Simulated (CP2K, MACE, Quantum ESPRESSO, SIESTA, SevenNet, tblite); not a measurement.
# Predicting plane-wave site energies from CP2K double zeta, LDA: a vacancy of C in twisted graphene double bilayer, 38.21° (56 atoms)

The cell holds 56 atoms: 56 C. Its edges and angles: a = 6.508 Å, b = 6.509 Å, c = 24.180 Å, α = 90.0°, β = 90.0°, γ = 120.0°. It derives from C (graphene). Graphene (a = 2.46 Å) under graphene (a = 2.46 Å), double bilayer, commensurate cell of 7 unit cells a layer, twist 38.21 deg; facing planes 3.33, 3.52, 3.33 Å apart as built; 14 Å of vacuum; minimised with a classical potential. Then the atoms were relaxed with MACE MPA-0 medium in the fixed cell. Regions: layer 1, 14 atoms (14 C); layer 2, 14 atoms (14 C); layer 3, 14 atoms (14 C); layer 4, 14 atoms (14 C). Vacuum lies along c.

Calculated with Quantum ESPRESSO 7.5: PBE+D3(BJ); plane waves, SSSP efficiency, 45/360 Ry; k-points Γ. The cheaper level is LDA; DZVP-MOLOPT-SR, GTH-PADE potentials, 450 Ry; k-points Γ. Each row is one cell with a vacancy of C, relaxed with MACE MPA-0 medium; both levels solve the same cells, and energies are counted from site C3 at each level.

| energy from CP2K double zeta, LDA (eV) | energy from plane waves (eV) | site |
| --- | --- | --- |
| 0.000 | 0 | C3 |
| 0.050 | 0.08033 | C34 |
| 0.051 | 0.08129 | C38 |
| 0.053 | ? | ? |
| 0.059 | 0.09076 | C20 |

**Question.** Fit a straight line to the rows given and interpolate to the withheld row.

Worked fit:

Take u as the energy from CP2K double zeta, LDA and v as that from plane waves.

| u (eV) | v (eV) |
| --- | --- |
| 0 | 0 |
| 0.0499600 | 0.0803310 |
| 0.0512870 | 0.0812950 |
| 0.0591630 | 0.0907570 |

With n = 4: mean u = 0.0401025, mean v = 0.0630957, Σ(u − ū)² = 0.0021938, Σ(u − ū)(v − v̄) = 0.0034310. Slope b = 0.0034310 / 0.0021938 = 1.5640; intercept a = v̄ − b ū = 3.770e-4.

At the withheld site u = 0.05315, and v = a + b u.

Prediction at 0.053: 0.08350 eV. The run gave 0.08652 eV, so the fit is low by 0.0030 eV (3.5 % of the value).

The slope of 1.6 says that CP2K double zeta, LDA compresses the spread of the sites. Taken as it stands, without the line, its value misses the withheld site by 0.033 eV. Among the rows given, the largest miss of the fit is at 0.059, by 0.0021 eV (2.4 % of the range of the table).

Limits: Few sites, one cell. The geometries are those of MACE MPA-0 medium, not of DFT.

Wall times in the study that this comes from, which may hold more runs than are used here (C), on shared hosts:

| program | run | level | atoms | k-mesh | basis | hardware | runs | wall time |
| --- | --- | --- | --- | --- | --- | --- | --- | --- |
| Quantum ESPRESSO's pw.x | SCF | PBE+D3(BJ) | 56 | 1×1×1 | – | 2 MPI ranks of Arm Neoverse V1 | 1 | 2.1 min |
| Quantum ESPRESSO's pw.x | SCF | PBE+D3(BJ) | 55 | 1×1×1 | – | 2 MPI ranks of Arm Neoverse V1 | 5 | 3.2 to 3.5 min each |

[Hosts, paths, dates, database ids (printed as entryN), source tags and the programs' standing remarks are cut or masked in the printed files.]
